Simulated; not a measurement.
# OH on Cu(111): change of the work function, part 3 of 5

How does OH on the fcc site change the work function of Cu(111) as the layer fills?

Plane-wave DFT, LDA, built-in PAW.

So far, work function, upper face (eV): step 2 (the clean slab) 5.12; step 3 (18 atoms, coverage 0.25 ML, cell 2x2) 3.30.

## Step 4: The covered slab, k-mesh 7×7×1, coverage 0.5 ML

System of this step: OH/Cu(111). The cell holds 20 atoms: 16 Cu, 2 O and 2 H. Cell: a = 5.105 Å, b = 5.105 Å, c = 26.333 Å, α = 90.0°, β = 90.0°, γ = 60.0°. Vacuum lies along c.

Another coverage, to see how the dipoles act on each other as their distance changes.

input.yaml reads:

```yaml
crystal:
  lattice:
    - [5.1053109602, 1.0e-10, 0.0]
    - [2.5526554801, 4.4213289858, 0.0]
    - [0.0, 0.0, 26.3334183241]
  atoms:
    - { symbol: Cu, position: [0.0, 0.0, 0.3417710488] }
    - { symbol: Cu, position: [0.1666666667, 0.1666666667, 0.4209189379] }
    - { symbol: Cu, position: [0.3333333333, 0.3333333333, 0.4962351572] }
    - { symbol: Cu, position: [0.0, 0.0, 0.5708014686] }
    - { symbol: Cu, position: [0.0, 0.5, 0.3417710488] }
    - { symbol: Cu, position: [0.1666666667, 0.6666666667, 0.4209189379] }
    - { symbol: Cu, position: [0.3333333333, 0.8333333333, 0.4962351572] }
    - { symbol: Cu, position: [0.0, 0.5, 0.5708014686] }
    - { symbol: Cu, position: [0.5, 0.0, 0.3417710488] }
    - { symbol: Cu, position: [0.6666666667, 0.1666666667, 0.4209189379] }
    - { symbol: Cu, position: [0.8333333333, 0.3333333333, 0.4962351572] }
    - { symbol: Cu, position: [0.5, 0.0, 0.5708014686] }
    - { symbol: Cu, position: [0.5, 0.5, 0.3417710488] }
    - { symbol: Cu, position: [0.6666666667, 0.6666666667, 0.4209189379] }
    - { symbol: Cu, position: [0.8333333333, 0.8333333333, 0.4962351572] }
    - { symbol: Cu, position: [0.5, 0.5, 0.5708014686] }
    - { symbol: O, position: [0.1666666667, 0.1666666667, 0.6210138814] }
    - { symbol: O, position: [0.6666666667, 0.1666666667, 0.6210138814] }
    - { symbol: H, position: [0.1666666667, 0.1666666667, 0.6582289512] }
    - { symbol: H, position: [0.6666666667, 0.1666666667, 0.6582289512] }
kpoints:
  mp_grid: { grid: [7, 7, 1] }
hamiltonian:
  xc: lda
scf:
  occupations: { method: fermi_dirac, width: 0.1 }
  convergence: { dr2_threshold: 1.0e-08 }
efield:
  axis: 3
  dipole_correction: true
  ramp_position: 0.97
  ramp_width: 0.06
relax:
  f_tol: 0.02
  max_steps: 60
  constraints: [{ sites: [0, 1, 4, 5, 8, 9, 12, 13] }]
output:
  bader: true
  dos: { projected: true, e_range: [-8, 4] }
  write_potential: true
  write_density: true
  volumetric_format: npy
```

On the command line:

```console
$ dft run input.yaml --threads 4 --pin off --max-ram 12288MiB --backend cpu --events-out ev --progress --plain --runs-dir out
```

Numbers of over 12 decimals in the logs are rounded to 6 here.

The log of the run:

```text
[...]
Crystal: 20 atoms, lattice volume = 594.405 Å³
Basis set: ecut = 420 eV, 11687 PW (Γ)
Bands: 191, of which v1, the nominal top of the filled ones, is band 159 counted from 1 (158 counted from 0)
Symmetry: 4 space group operations
[...]
k-points: 16 of 49 (time reversal used)
[...]
SCF iter   1: F=—  HF=-106027.350001 eV  |F-HF|=—  |Δ(HF+E_count)|=         —  Δρ=1.40e-2  dr2=2.53e0  ethr=1.77e-3  p=0.321 e·Å  D=9.77e-2 V/Å  ΔV_dip=-2.57 eV  dr2_dipole=6.50e-1  V_vac-E_F(+/−)=2.69/5.26 eV  ⟨swp⟩=6.8  Hψ=12353  notcnv=0  defer=225
[...]
SCF iter  13: F=-106027.168528 eV  HF=-106027.168528 eV  |F-HF|=2.45e-8  |Δ(HF+E_count)|=   9.94e-9  Δρ=8.84e-7  dr2=4.35e-9  ethr=3.14e-12  p=0.283 e·Å  D=8.62e-2 V/Å  ΔV_dip=-2.27 eV  dr2_dipole=6.90e-10  V_vac-E_F(+/−)=2.90/5.17 eV  ⟨swp⟩=16.6  Hψ=22978  notcnv=0
SCF 1 converged in 13 iterations: F = -106027.168528 eV  dr2 = 4.35e-9
[...]
relax step   1: F+E_penalty+E_count = -106027.16852789 eV  Δ(F+E_penalty+E_count) = +0.000e0 eV  max|allowed force component| = 7.901e-1 eV/Å  Δτ_max = 0.0000 Å  (13 SCF iters, accepted)
[...]
SCF iter  10: F=-106027.240738 eV  HF=-106027.240738 eV  |F-HF|=6.85e-9  |Δ(HF+E_count)|=   3.55e-8  Δρ=1.14e-6  dr2=8.57e-9  ethr=3.14e-12  p=0.286 e·Å  D=8.71e-2 V/Å  ΔV_dip=-2.29 eV  dr2_dipole=1.41e-9  V_vac-E_F(+/−)=2.87/5.17 eV  ⟨swp⟩=12.8  Hψ=24083  notcnv=0
SCF 2 converged in 10 iterations: F = -106027.240738 eV  dr2 = 8.57e-9
[...]
relax step   2: F+E_penalty+E_count = -106027.24073849 eV  Δ(F+E_penalty+E_count) = -7.221e-2 eV  max|allowed force component| = 6.140e-1 eV/Å  Δτ_max = 0.0487 Å  (10 SCF iters, accepted)
SCF iter   1: F=—  HF=-106027.433059 eV  |F-HF|=—  |Δ(HF+E_count)|=         —  Δρ=1.03e-2  dr2=3.47e-1  ethr=1.06e-3  p=0.286 e·Å  D=8.71e-2 V/Å  ΔV_dip=-2.29 eV  dr2_dipole=1.97e-2  V_vac-E_F(+/−)=2.86/5.15 eV  ⟨swp⟩=5.2  Hψ=8193  notcnv=0  defer=304
[...]
SCF iter  12: F=-106027.346112 eV  HF=-106027.346112 eV  |F-HF|=4.18e-8  |Δ(HF+E_count)|=   1.28e-7  Δρ=1.06e-6  dr2=4.97e-9  ethr=3.14e-12  p=0.301 e·Å  D=9.17e-2 V/Å  ΔV_dip=-2.42 eV  dr2_dipole=6.97e-10  V_vac-E_F(+/−)=2.74/5.16 eV  ⟨swp⟩=15.2  Hψ=22378  notcnv=0
SCF 3 converged in 12 iterations: F = -106027.346112 eV  dr2 = 4.97e-9
relax step   3: F+E_penalty+E_count = -106027.34611185 eV  Δ(F+E_penalty+E_count) = -1.054e-1 eV  max|allowed force component| = 2.049e-1 eV/Å  Δτ_max = 0.1934 Å  (12 SCF iters, accepted)
SCF iter   1: F=—  HF=-106027.356581 eV  |F-HF|=—  |Δ(HF+E_count)|=         —  Δρ=2.13e-3  dr2=1.09e-2  ethr=5.70e-5  p=0.301 e·Å  D=9.17e-2 V/Å  ΔV_dip=-2.42 eV  dr2_dipole=1.51e-5  V_vac-E_F(+/−)=2.74/5.16 eV  ⟨swp⟩=3.0  Hψ=7032  notcnv=0  defer=315
[...]
SCF iter  10: F=-106027.353661 eV  HF=-106027.353661 eV  |F-HF|=5.31e-9  |Δ(HF+E_count)|=   5.29e-8  Δρ=8.85e-7  dr2=3.53e-9  ethr=3.14e-12  p=0.301 e·Å  D=9.16e-2 V/Å  ΔV_dip=-2.41 eV  dr2_dipole=1.14e-10  V_vac-E_F(+/−)=2.74/5.16 eV  ⟨swp⟩=7.0  Hψ=19873  notcnv=0
SCF 4 converged in 10 iterations: F = -106027.353661 eV  dr2 = 3.53e-9
relax step   4: F+E_penalty+E_count = -106027.35366121 eV  Δ(F+E_penalty+E_count) = -7.549e-3 eV  max|allowed force component| = 1.928e-2 eV/Å  Δτ_max = 0.0499 Å  (10 SCF iters, accepted)
[...]
SCF converged after 10 iterations
Free energy (F): -106027.353661 eV
[...]
Internal energy: -106027.163240 eV  (E = F + TS)
E sigma→0 (E₀):  -106027.258450 eV
Entropy (-TS):   -0.190422 eV (-9.521 meV/atom)
Fermi energy:    2.890746 eV
Dipole field:    D = 0.091615 V/Å  (p = 0.300944 e·Å, saw-weighted, corrected)
Work function:   Φ+ = 2.7442 eV   Φ− = 5.1567 eV
[...]
--- Forces (eV/Å), atoms counted from 1 ---
  atom   1  Cu     0.00000000    -0.01799729     0.50197759
  atom   2  Cu     0.00000000    -0.06912792    -0.54053026
  atom   3  Cu     0.00000000    -0.00124029     0.00415633
  atom   4  Cu    -0.00000000     0.00333659    -0.01421043
  atom   5  Cu    -0.00000000     0.01863630     0.51422324
  atom   6  Cu    -0.00000000     0.07429129    -0.47479426
  atom   7  Cu     0.00000000    -0.00974072    -0.00176697
  atom   8  Cu    -0.00000000     0.00865555     0.00986149
  atom   9  Cu     0.00000000    -0.01799729     0.50197759
  atom  10  Cu     0.00000000    -0.06912792    -0.54053026
  atom  11  Cu     0.00000000    -0.00124029     0.00415633
  atom  12  Cu    -0.00000000     0.00333659    -0.01421043
  atom  13  Cu    -0.00000000     0.01863630     0.51422324
  atom  14  Cu    -0.00000000     0.07429129    -0.47479426
  atom  15  Cu     0.00000000    -0.00974072    -0.00176697
  atom  16  Cu    -0.00000000     0.00865555     0.00986149
  atom  17  O      0.00000000    -0.01927524     0.00290954
  atom  18  O      0.00000000    -0.01927524     0.00290954
  atom  19  H     -0.00000000     0.01249262    -0.00138653
  atom  20  H     -0.00000000     0.01249262    -0.00138653
  max |Σ_I F_I| component: 8.79e-4 eV/Å
--- Band table (eV; the first three rows and the last of 16) ---
  k-point 0: bands = [... 155 lower, 2.3609, 2.7678, 2.7861, 2.8601, 3.2858, 3.7332, 3.8418, 3.8790, ... 28 higher]
  k-point 1: bands = [... 155 lower, 2.3994, 2.4310, 2.7686, 2.8255, 2.8548, 3.5119, 3.7513, 3.7893, ... 28 higher]
  k-point 2: bands = [... 155 lower, 2.0234, 2.4719, 2.7484, 2.8023, 3.2377, 3.4799, 3.7589, 3.7923, ... 28 higher]
  k-point 15: bands = [... 155 lower, 1.8027, 1.9090, 2.0518, 2.5104, 3.0972, 3.5403, 4.4613, 5.4767, ... 28 higher]
--- Relaxed structure (4 steps of the walk, 4 accepted, 0 SCFs on fresh bases) ---
  F+E_penalty+E_count = -106027.35366121 eV   max|allowed force component| = 1.928e-2 eV/Å
  atoms:
    - { symbol: Cu, position: [-6.2450045128702715e-18, 0.0, 0.3417710488] }
    - { symbol: Cu, position: [0.166667, 0.166667, 0.420919] }
    - { symbol: Cu, position: [0.333853, 0.332295, 0.495144] }
    - { symbol: Cu, position: [0.00896161, -0.017923, 0.572977] }
    - { symbol: Cu, position: [-2.7755575615628914e-17, 0.5, 0.3417710488] }
    - { symbol: Cu, position: [0.166667, 0.6666666667, 0.420919] }
    - { symbol: Cu, position: [0.331497, 0.837006, 0.496789] }
    - { symbol: Cu, position: [-0.00654471, 0.513089, 0.568703] }
    - { symbol: Cu, position: [0.5, 0.0, 0.3417710488] }
    - { symbol: Cu, position: [0.66666666665, 0.1666666667, 0.420919] }
    - { symbol: Cu, position: [0.833853, 0.332295, 0.495144] }
    - { symbol: Cu, position: [0.508962, -0.017923, 0.572977] }
    - { symbol: Cu, position: [0.5, 0.500000, 0.3417710488] }
    - { symbol: Cu, position: [0.666667, 0.666667, 0.420919] }
    - { symbol: Cu, position: [0.831497, 0.837006, 0.496789] }
    - { symbol: Cu, position: [0.493455, 0.513089, 0.568703] }
    - { symbol: O, position: [0.149814, 0.200371, 0.618515] }
    - { symbol: O, position: [0.649814, 0.200371, 0.618515] }
    - { symbol: H, position: [0.146538, 0.206925, 0.655371] }
    - { symbol: H, position: [0.646538, 0.206925, 0.655371] }
--- Bader charges: 20 sites ---
  site symbol  charge [e]  shift [e]
     0     Cu     -0.0278     0.0001
     1     Cu      0.0197     0.0001
     2     Cu      0.0010     0.0001
     3     Cu      0.3635     0.0024
     4     Cu     -0.0208     0.0002
     5     Cu      0.0189     0.0001
     6     Cu      0.0217     0.0004
     7     Cu      0.2213     0.0020
     8     Cu     -0.0278     0.0001
     9     Cu      0.0197     0.0001
    10     Cu      0.0010     0.0001
    11     Cu      0.3635     0.0024
    12     Cu     -0.0208     0.0002
    13     Cu      0.0189     0.0001
    14     Cu      0.0217     0.0004
    15     Cu      0.2213     0.0020
    16      O     -1.1554     0.0019
    17      O     -1.1554     0.0019
    18      H      0.5580     0.0021
    19      H      0.5580     0.0021
  estimated error of the sums over rays = 3.8e-4 e
```

Wall time 6.5 min (4 threads of Arm Neoverse V1, shared host); peak memory 3.3 GiB.

This run has no spin polarisation, although Cu can carry a moment.

The steps of the relaxation:

```
step  energy less that of the first step (eV)  largest force component (eV/Å)
   1                                   0.0000                          0.7901
   2                                  -0.0722                          0.6140
   3                                  -0.1776                          0.2049
   4                                  -0.1851                          0.0193
```

The run keeps the 4 symmetry operations that it works with, so distortions that break them were not tested.

The atoms that moved most (Å):

```
atom     dx      dy      dz  length
 H20  0.000   0.178  -0.075   0.193
 H19  0.000   0.178  -0.075   0.193
 O18  0.000   0.149  -0.066   0.163
 O17  0.000   0.149  -0.066   0.163
 Cu4  0.000  -0.079   0.057   0.098
Cu12  0.000  -0.079   0.057   0.098
 Cu8  0.000   0.058  -0.055   0.080
Cu16  0.000   0.058  -0.055   0.080
```

The relaxed structure:

```xyz
20
Lattice="5.1053 0.0000 0.0000 2.5527 4.4213 0.0000 0.0000 0.0000 26.3334" Properties=species:S:1:pos:R:3
Cu    0.0000    0.0000    9.0000
Cu    1.2763    0.7369   11.0842
Cu    2.5527    1.4692   13.0388
Cu    0.0000   -0.0792   15.0884
Cu    1.2763    2.2107    9.0000
Cu    2.5527    2.9476   11.0842
Cu    3.8290    3.7007   13.0821
Cu    1.2763    2.2685   14.9759
Cu    2.5527    0.0000    9.0000
Cu    3.8290    0.7369   11.0842
Cu    5.1053    1.4692   13.0388
Cu    2.5527   -0.0792   15.0884
Cu    3.8290    2.2107    9.0000
Cu    5.1053    2.9476   11.0842
Cu    6.3816    3.7007   13.0821
Cu    3.8290    2.2685   14.9759
O     1.2763    0.8859   16.2876
O     3.8290    0.8859   16.2876
H     1.2763    0.9149   17.2582
H     3.8290    0.9149   17.2582
```

Numbers from this step:

```yaml
energy_at_zero_smearing: -106027.2585 eV
work_function_upper_face: 2.744 eV
work_function_lower_face: 5.157 eV
dipole_along_the_normal: 0.3009 e·Å
step_between_the_vacuum_levels: -2.412 eV
```

The density of states has structure finer than the step of the table below, so its rows give means over 0.5 eV, whole bins alone (the curve runs from -8 to 1.98 eV). Peaks (eV: height): -3.01: 69.4, -2.92: 76.1, -2.62: 67.2, -2.32: 81.8, -1.80: 66.3, -1.71: 86.6, -1.59: 84.0.

The density of states by energy, zero at the Fermi level; means over each step:

```
energy (eV)  density of states (states/eV a cell)
       -7.5                                  1.45
       -7.0                                  3.07
       -6.5                                  5.48
       -6.0                                  5.41
       -5.5                                  8.98
       -5.0                                  13.9
       -4.5                                  22.7
       -4.0                                  31.5
       -3.5                                  36.1
       -3.0                                  50.1
       -2.5                                  52.3
       -2.0                                  54.4
       -1.5                                  50.1
       -1.0                                  13.0
       -0.5                                  7.05
        0.0                                  5.30
        0.5                                  3.59
        1.0                                  6.50
        1.5                                  4.27
```

Projected DOS per atom over height of the atomic layer and energy from the Fermi level. Layers: Cu4 Cu4 Cu4 Cu4 O2 H2 from below.

Ten even steps from '0' (0.00 states/eV) to '9' (5.04 states/eV), each cell a mean:
```
000000
000000
000000
000000
000000
000110
000210
544500
976600
755600
965500
455400
344410
145210
023100
011110
000120
000010
000010
000000
000000
000000
```
Columns: height of the atomic layer (Å) from 9 to 17.3 (not evenly spaced); rows upwards: energy from the Fermi level (eV) from -7.96 to 1.95.

The relaxation took 4 steps and lowered the energy by 0.19 eV; the largest force on the free atoms ends at 0.019 eV/Å.

The covered face has 2.74 eV, -2.37 eV against the clean one; the bare back face has moved by -0.03 eV, a measure of how thin the slab is.

## Step 5: The covered slab, k-mesh 13×13×1, coverage 1 ML

System of this step: OH/Cu(111). The cell holds 6 atoms: 4 Cu, 1 O and 1 H. Cell: a = 2.553 Å, b = 2.553 Å, c = 26.333 Å, α = 90.0°, β = 90.0°, γ = 60.0°. Vacuum lies along c.

Another coverage, to see how the dipoles act on each other as their distance changes.

input.yaml, the sections that differ from step 4:

```yaml
crystal:
  lattice:
    - [2.5526554801, 0.0, 0.0]
    - [1.27632774, 2.2106644929, 0.0]
    - [0.0, 0.0, 26.3334183241]
  atoms:
    - { symbol: Cu, position: [0.0, 0.0, 0.3417710488] }
    - { symbol: Cu, position: [0.3333333333, 0.3333333333, 0.4209189379] }
    - { symbol: Cu, position: [0.6666666667, 0.6666666667, 0.4962351572] }
    - { symbol: Cu, position: [0.0, 0.0, 0.5708014686] }
    - { symbol: O, position: [0.3333333333, 0.3333333333, 0.6210138814] }
    - { symbol: H, position: [0.3333333333, 0.3333333333, 0.6582289512] }
kpoints:
  mp_grid: { grid: [13, 13, 1] }
relax:
  f_tol: 0.02
  max_steps: 60
  constraints: [{ sites: [0, 1] }]
output:
  bader: true
  write_potential: true
  write_density: true
  volumetric_format: npy
# hamiltonian, scf, efield: as in step 4
```

The log of the run:

```text
[...]
Crystal: 6 atoms, lattice volume = 148.601 Å³
Basis set: ecut = 420 eV, 2951 PW (Γ)
Bands: 50, of which v1, the nominal top of the filled ones, is band 42 counted from 1 (41 counted from 0)
Symmetry: 6 space group operations
[...]
k-points: 21 of 169 (time reversal used)
[...]
- { symbol: O, position: [0.333333, 0.333333, 0.619691] }
    - { symbol: H, position: [0.333333, 0.333333, 0.656610] }
--- Bader charges: 6 sites ---
  site symbol  charge [e]  shift [e]
     0     Cu     -0.0242     0.0002
     1     Cu      0.0161     0.0001
     2     Cu      0.0133     0.0004
     3     Cu      0.5534     0.0046
     4      O     -1.0902     0.0023
     5      H      0.5315     0.0019
  estimated error of the sums over rays = 3.3e-4 e
[key lines of the parts left out:]
SCF converged after 9 iterations
Free energy (F): -26791.282812 eV
Fermi energy:    3.292192 eV
Dipole field:    D = 0.095560 V/Å  (p = 0.078476 e·Å, saw-weighted, corrected)
Work function:   Φ+ = 2.6322 eV   Φ− = 5.1486 eV
```

Run time: 33 s. Hardware: 4 threads; peak memory 0.48 GiB.

Step by step:

| step | energy less that of the first step (eV) | largest force component (eV/Å) |
| --- | --- | --- |
| 1 | 0.0000 | 0.5611 |
| 2 | -0.0081 | 0.3957 |
| 3 | -0.0144 | 0.0204 |
| 4 | -0.0144 | 0.0068 |

The run keeps the 6 symmetry operations that it works with, so distortions that break them were not tested.

The atoms that moved most (Å):

```csv
atom,dx,dy,dz,length
H6,0.000,0.000,-0.043,0.043
O5,0.000,0.000,-0.035,0.035
Cu4,0.000,0.000,0.012,0.012
```

The relaxed structure:

```cif
data_structure
_symmetry_space_group_name_H-M 'P 1'
_symmetry_Int_Tables_number 1
_cell_length_a 2.5527
_cell_length_b 2.5527
_cell_length_c 26.3334
_cell_angle_alpha 90.000
_cell_angle_beta 90.000
_cell_angle_gamma 60.000
_cell_volume 148.60
loop_
_atom_site_label
_atom_site_type_symbol
_atom_site_fract_x
_atom_site_fract_y
_atom_site_fract_z
_atom_site_occupancy
Cu1 Cu 0.00000 0.00000 0.34177 1
Cu2 Cu 0.33333 0.33333 0.42092 1
Cu3 Cu 0.66667 0.66667 0.49634 1
Cu4 Cu 0.00000 0.00000 0.57128 1
O5 O 0.33333 0.33333 0.61969 1
H6 H 0.33333 0.33333 0.65661 1
```

Running mean over 2.084 Å of the planar mean; the ramp of the sawtooth is left out. The electron's electrostatic potential energy less the Fermi level by z:

| z (Å) | electron's electrostatic potential energy less the Fermi level (eV) |
| --- | --- |
| 3.5 | 5.15 |
| 4.0 | 5.15 |
| 4.5 | 5.15 |
| 5.0 | 5.15 |
| 5.5 | 5.14 |
| 6.0 | 5.10 |
| 6.5 | 4.96 |
| 7.0 | 4.47 |
| 7.5 | 2.33 |
| 8.0 | -2.50 |
| 8.5 | -6.95 |
| 9.0 | -8.40 |
| 9.5 | -8.61 |
| 10.0 | -8.68 |
| 10.5 | -8.74 |
| 11.0 | -8.83 |
| 11.5 | -9.28 |
| 12.0 | -9.75 |
| 12.5 | -9.49 |
| 13.0 | -8.98 |
| 13.5 | -9.36 |
| 14.0 | -9.88 |
| 14.5 | -9.66 |
| 15.0 | -9.86 |
| 15.5 | -10.9 |
| 16.0 | -8.16 |
| 16.5 | -4.50 |
| 17.0 | -2.34 |
| 17.5 | -0.180 |
| 18.0 | 1.17 |
| 18.5 | 2.00 |
| 19.0 | 2.45 |
| 19.5 | 2.57 |
| 20.0 | 2.61 |
| 20.5 | 2.62 |
| 21.0 | 2.63 |
| 21.5 | 2.63 |
| 22.0 | 2.63 |
| 22.5 | 2.63 |
| 23.0 | 2.63 |

The relaxation took 4 steps and lowered the energy by 0.014 eV; the largest force on the free atoms ends at 0.0068 eV/Å.

The covered face has 2.63 eV, -2.49 eV against the clean one; the bare back face has moved by -0.03 eV, a measure of how thin the slab is.

## Step 6: Work function against coverage

This step: plane-wave DFT, LDA, built-in PAW; work function against coverage.

The runs are now put side by side.

Numbers from this step:

- work function of the clean face: 5.118 eV
- largest change of the work function: -2.486 eV

Table of work function of the covered face by coverage:

```csv
coverage (adsorbates/nm²),work function of the covered face (eV)
0.00,5.12
4.43,3.30
8.86,2.74
17.72,2.63
```

The dipole per adsorbate comes from the change of the cell's dipole. Coverage, by row:

```csv
coverage (1/nm²),coverage (ML),work function (eV),change (eV),"dipole per adsorbate, positive end outwards (debye)",mean height of the added atoms over the highest substrate atom (Å)
4.43,0.25,3.301,-1.818,1.078,1.727
8.86,0.5,2.744,-2.374,0.703,1.684
17.72,1,2.632,-2.486,0.367,1.761
```

(Part 3 of 5 ends here.)

[Logs are printed without paths, hosts, clocks, repeated set-up lines and the standing remarks that a program may print on its own settings, such as how far it seeks lower states.]

[Hosts, paths, dates, database ids (printed as entryN), source tags and the programs' standing remarks are cut or masked in the printed files.]

[Maps of the electrostatic potential energy from the program leave out the sawtooth potential of an applied field or a dipole correction, so their vacuum need not be flat; planar profiles and work functions include it.]

[The density of states shown here was stored with 400 of the rows of the run's finer table, so its peaks can read low, often by over a quarter, or be missed, and its means over a window can be off by a tenth or more.]
